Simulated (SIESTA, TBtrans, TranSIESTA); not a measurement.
# Transport through CO in line between two Cr chains, part 4 of 4

How does CO in line between two Cr chains carry current as the voltage rises? The current runs along the third cell vector; the first and last atoms are layers of the leads.

SIESTA 5.4.2, TranSIESTA 5.4.2 and TBtrans 5.4.2; PBE, numerical atomic orbitals (DZP), PseudoDojo norm-conserving files converted to PSML; Green functions with half-infinite leads (the session's first sound run).

So far, conductance (G₀): step 4 (transmission at zero bias) 0.977.

## (6) Transmission and current under bias

This step: PBE, numerical atomic orbitals (DZP), PseudoDojo norm-conserving files converted to PSML; open system by non-equilibrium Green functions (TBtrans 5.4.2).

The transmission is formed anew from the Hamiltonian under bias, and the current is its integral weighted by the difference of the leads' Fermi functions.

TBT.fdf reads:

```
TS.Voltage 0.1 eV
%block TBT.k
  1 0 0 0.0
  0 1 0 0.0
  0 0 1 0.0
%endblock TBT.k
%block TBT.Contour.line
  from -2.0125 eV to 2.0125 eV
  delta 0.025 eV
  method mid-rule
%endblock TBT.Contour.line
TBT.T.Bulk true
TBT.DOS.Gf true
TBT.T.Eig 3
TBT.Elecs.Eta 0.0001 eV
TBT.DOS.A true
TBT.Current.Orb true
%include DEV.fdf
```

The run is started by

```
> OMP_NUM_THREADS=1 mpirun -n 4 tbtrans TBT.fdf > main.tbt0.1.out
```

The program printed:

```text
[set-up: chosen lines alone; mixer, timer, moment and ruler lines and repeats of a warning are left out throughout]
                           *  WELCOME TO TBtrans  *
reinit: Reading from file TBT.fdf
reinit: System Label: DEV
tbt: Number of transport k-points = 1
tbt: Electronic temperature (reference)             =  300.0000 K
tbt: Voltage                                        =    0.1000 Volts
tbt:           >> Electrodes <<
tbt: >> Left
tbt:   Chemical shift                               =    0.050000 eV
tbt:   Electronic temperature                       =  300.000000 K
tbt:   Electrode self-energy imaginary Eta          =  0.1000E-03 eV
tbt: >> Right
tbt:   Chemical shift                               =   -0.050000 eV
tbt:   Electronic temperature                       =  300.000000 K
tbt:   Electrode self-energy imaginary Eta          =  0.1000E-03 eV
ts:              >> TBtrans contour <<
 Left principal cell is perfect!
 Right principal cell is perfect!
Region (6): [A]-device
  [ 5 -- 10 ]
  [ 1 -- 4 ]
  [ 5 -- 9 ]
  [ 11 -- 14 ]
  [ 6 -- 10 ]
Region (2): [TRI] device region
tbt: [memory] sum of electrode and sparse: 1.252 MB
tbt: Estimated file size of DEV.TBT_UP.nc: 5.297 MB
[...]
Currents (ensure entire Fermi function window):
Left -> Right, V [V] / I [A]: 0.100000     V / 0.745612E-05 A
Left -> Right, V [V] / P [W]: 0.100000     V / -.407849E-06 W
[...]
tbt: Estimated file size of DEV.TBT_DN.nc: 5.297 MB
[...]
Currents (ensure entire Fermi function window):
Left -> Right, V [V] / I [A]: 0.100000     V / 0.261823E-07 A
Left -> Right, V [V] / P [W]: 0.100000     V / -.131329E-08 W
```

It took 5 s on 4 MPI ranks of Arm Neoverse V2, shared host; peak memory 0.2 GiB.

This step gave:

* transmission of spin up: 1.937
* transmission of spin down: 0.006772
* current: 7.48e-6 A, both spins

Each spin; bias 0.1 V. Table of transmission by energy, zero at the mean Fermi level:

```tsv
energy (eV)	up	down
-2.000	0.582	0.00197
-1.800	0.846	0.00440
-1.600	1.10	0.00484
-1.400	1.34	0.00504
-1.200	1.57	0.00524
-1.000	1.79	0.00548
-0.800	1.95	0.00577
-0.600	2.04	0.00610
-0.400	2.05	0.00643
-0.200	1.98	0.00669
-0.100	2.23	0.00676
0.000	1.94	0.00677
0.200	0.0758	0.00649
0.400	0.0525	0.00552
0.600	0.0448	0.00341
0.800	0.0403	0.0329
1.000	0.888	1.31
1.200	1.10	1.37
1.400	1.13	1.54
1.600	1.13	1.68
1.750	1.13	1.71
1.800	1.12	1.71
2.000	1.10	1.65
```

The current is 7.48 μA for both spins, so I/V is 0.966 G0. TBtrans prints each spin apart. By hand: Landauer's sum over the window from -0.05 to 0.05 eV: T (mean of the spins) at five even points is 1.04, 1.00, 0.972, 0.944, 0.914, Simpson's rule gives a mean of 0.973, and I ≈ 77.48 µS × 0.973 × 0.1 V = 7.54 μA, with sharp Fermi edges.

## (7) Self-consistent junction under bias

This step: PBE, numerical atomic orbitals (DZP), PseudoDojo norm-conserving files converted to PSML; open system by non-equilibrium Green functions (TranSIESTA 5.4.2).

The bias moves on to 0.2 V from the last converged density.

DEV.fdf reads:

```
SystemLabel DEV
NumberOfAtoms 14
NumberOfSpecies 3
%block ChemicalSpeciesLabel
  1 24 Cr
  2 6 C
  3 8 O
%endblock ChemicalSpeciesLabel
LatticeConstant 1.0 Ang
%block LatticeVectors
  9.000000 0.000000 0.000000
  0.000000 9.000000 0.000000
  0.000000 0.000000 30.969700
%endblock LatticeVectors
AtomicCoordinatesFormat Ang
%block AtomicCoordinatesAndAtomicSpecies
  4.500000 4.500000 1.200000 1
  4.500000 4.500000 3.600000 1
  4.500000 4.500000 6.000000 1
  4.500000 4.500000 8.400000 1
  4.500000 4.500000 10.800000 1
  4.500000 4.500000 13.200000 1
  4.500000 4.500000 14.959900 2
  4.500000 4.500000 16.119900 3
  4.500000 4.500000 17.769700 1
  4.500000 4.500000 20.169700 1
  4.500000 4.500000 22.569700 1
  4.500000 4.500000 24.969700 1
  4.500000 4.500000 27.369700 1
  4.500000 4.500000 29.769700 1
%endblock AtomicCoordinatesAndAtomicSpecies
%block DM.InitSpin
  1 4.00
  2 4.00
  3 4.00
  4 4.00
  5 4.00
  6 4.00
  9 4.00
  10 4.00
  11 4.00
  12 4.00
  13 4.00
  14 4.00
%endblock DM.InitSpin
XC.Functional GGA
XC.Authors PBE
PAO.BasisSize DZP
PAO.EnergyShift 0.01 Ry
PAO.SplitNorm 0.15
Mesh.Cutoff 300 Ry
ElectronicTemperature 300 K
Spin polarized
MaxSCFIterations 120
SCF.MustConverge true
SCF.DM.Tolerance 0.002
SCF.H.Tolerance 0.03 eV
TS.SCF.DM.Tolerance 0.0001
TS.SCF.H.Tolerance 3.675e-04 Ry
SCF.Mixer.Method Pulay
SCF.Mixer.Weight 0.05
SCF.Mixer.History 4
WriteMullikenPop 1
%block kgrid.MonkhorstPack
  1 0 0 0.0
  0 1 0 0.0
  0 0 5 0.0
%endblock kgrid.MonkhorstPack
%block TS.Elecs
  Left
  Right
%endblock TS.Elecs
%block TS.Elec.Left
  HS ELEC.TSHS
  DM-init bulk
  chemical-potential Left
  semi-inf-direction -A3
  electrode-position 1
  bulk true
  Eta 0.0001 eV
  Out-of-core true
  tbt.Out-of-core false
%endblock TS.Elec.Left
%block TS.Elec.Right
  HS ELEC.TSHS
  DM-init bulk
  chemical-potential Right
  semi-inf-direction +A3
  electrode-position end -1
  bulk true
  Eta 0.0001 eV
  Out-of-core true
  tbt.Out-of-core false
%endblock TS.Elec.Right
%block TS.ChemPots
  Left
  Right
%endblock TS.ChemPots
%block TS.ChemPot.Left
  mu V/2
  contour.eq
    begin
      C-Left
      T-Left
    end
%endblock TS.ChemPot.Left
%block TS.Contour.C-Left
  part circle
  from -90.0 eV + V/2 to -10 kT + V/2
  points 40
  method g-legendre
%endblock TS.Contour.C-Left
%block TS.Contour.T-Left
  part tail
  from prev to inf
  points 10
  method g-fermi
%endblock TS.Contour.T-Left
%block TS.ChemPot.Right
  mu -V/2
  contour.eq
    begin
      C-Right
      T-Right
    end
%endblock TS.ChemPot.Right
%block TS.Contour.C-Right
  part circle
  from -90.0 eV - V/2 to -10 kT - V/2
  points 40
  method g-legendre
%endblock TS.Contour.C-Right
%block TS.Contour.T-Right
  part tail
  from prev to inf
  points 10
  method g-fermi
%endblock TS.Contour.T-Right
TS.Elecs.Neglect.Principal true
TS.Contours.Eq.Pole 2.5 eV
%block TS.Contours.nEq
  neq
%endblock TS.Contours.nEq
%block TS.Contour.nEq.neq
  part line
  from -|V|/2 - 5 kT to |V|/2 + 5 kT
  delta 0.02 eV
  method mid-rule
%endblock TS.Contour.nEq.neq
SaveElectrostaticPotential true
DM.UseSaveDM true
SolutionMethod transiesta
TS.Voltage 0.2 eV
TS.SCF.dQ.Converge false
TS.Contours.nEq.Eta 0.005 eV
```

The run is started by

```
> OMP_NUM_THREADS=1 mpirun -n 4 siesta DEV.fdf > main.scf0.2.out
```

The program printed:

```text
[set-up: chosen lines alone; mixer, timer, moment and ruler lines and repeats of a warning are left out throughout]
                           *  WELCOME TO SIESTA  *
reinit: Reading from file DEV.fdf
reinit: System Label: DEV
Semicore shell(s) with  8 electrons included in the valence for Cr
# WARNING: This information might be incomplete!
siesta: System type = chain
initatomlists: Number of atoms, orbitals, and projectors:     14   254   237
redata: Spin configuration                          = collinear
redata: Mesh Cutoff                                 =   300.0000 Ry
redata: Max. number of SCF Iter                     =      120
Total number of electrons:   178.000000
siesta: k-grid: Number of k-points = 3
ts: Voltage                                         =    0.2000 Volts
ts: Electronic temperature                          =  300.000000 K
ts: Solution method                                 =    BTD
ts:           >> Electrodes <<
ts: >> Left
ts:   Semi-infinite direction for electrode         = negative wrt. E3
ts:   Chemical shift                                =    0.100000 eV
ts:   Electronic temperature                        =  300.000000 K
ts:   Bulk H, S in electrode region                 =    T
ts: >> Right
ts:   Semi-infinite direction for electrode         = positive wrt. E3
ts:   Chemical shift                                =   -0.100000 eV
ts:   Electronic temperature                        =  300.000000 K
ts:   Bulk H, S in electrode region                 =    T
ts:            >> Residual contour <<
ts:    Number of poles                              =   16
ts:    Number of poles                              =   16
ts:          >> Equilibrium contour <<
ts:         >> non-Equilibrium contour <<
 Left principal cell is perfect!
 Right principal cell is perfect!
Attempting to read DM, EDM from TSDE file... Succeeded...
                     *  WELCOME TO TRANSIESTA  *
InitMesh: MESH = 96 x 96 x 324 = 2985984
InitMesh: Mesh cutoff (required, used) =   300.000   302.495 Ry
[...]
transiesta: Charge distribution, target =    178.00000
Total charge                  [Q]  :    117.69992     60.30891    178.00883
Device                        [D]  :     41.19085     24.15066
Left                          [E1] :    37.61768     17.66765
Left                 / device [C1] :     0.41175      0.27811
Right                         [E2] :    37.61768     17.66765
Right                / device [C2] :     0.41542      0.27670
Other                         [O]  :      0.44652      0.26814
Excess charge                [dQ]  :  8.82858E-03
ts-q:         D        E1        C1        E2        C2         dQ    Qup-Qdn
ts-q:    65.278    55.285     0.709    55.285     0.667 -0.613E-01  0.575E+02
[...]
iscf     Eharris(eV)        E_KS(eV)     FreeEng(eV)     dDmax    Ef(eV) dHmax(eV)
ts-scf:    1   -36729.308060   -36729.697206   -36729.697206  0.015779 -3.146878  0.886286
ts-q:    65.494    55.285     0.705    55.285     0.684  0.168E+00  0.576E+02
ts-scf:    2   -36731.582607   -36730.745090   -36730.745090  0.011869 -3.146878  1.546218
[... further lines left out ...]
ts-scf:  118   -36729.965040   -36729.965698   -36729.965698  0.000515 -3.146878  0.017170
ts-q:    65.343    55.285     0.692    55.285     0.685  0.591E-02  0.577E+02
ts-scf:  119   -36729.964560   -36729.965127   -36729.965127  0.000075 -3.146878  0.021567
ts-q:    65.344    55.285     0.692    55.285     0.685  0.672E-02  0.577E+02
ts-scf:  120   -36729.971298   -36729.968224   -36729.968224  0.000386 -3.146878  0.011012
SCF_NOT_CONV: SCF did not converge in maximum number of steps (required).
[...]
Stopping Program from Node:    0
```

Elapsed: 2.5 min, on 4 MPI ranks; peak memory 1.3 GiB.

The run stopped without converging, so none of its numbers is a property of the system.

Under bias the cycle did not settle; smaller steps in voltage or gentler mixing are the usual cure. The sweep ends here.

## (8) Results

```yaml
conductance_first_run: 0.977 G₀
```

What this shows: The zero-bias conductance is 0.977 G0; for this first case no current-voltage curve was obtained, because fewer than two biased runs ended. The junction passes 49 % of what the lead's channels allow. Its spin polarisation (up − down)/(up + down) at the Fermi level is 99 %, and it runs from 99 to 99 % within 0.08 eV. The geometry stands as built, unrelaxed; at zero bias the first case bears forces up to 8.5 eV/Å on atoms away from the electrode layers. The leads are evenly spaced chains of single atoms, an idealisation: real ones can dimerise or buckle.

[Logs are printed without paths, hosts, clocks, repeated set-up lines and the standing remarks that a program may print on its own settings, such as how far it seeks lower states.]

[Hosts, paths, dates, database ids (printed as entryN), source tags and the programs' standing remarks are cut or masked in the printed files.]

[The hand estimate by Mott's formula is printed only where it lies within 25 % of the full integral.]
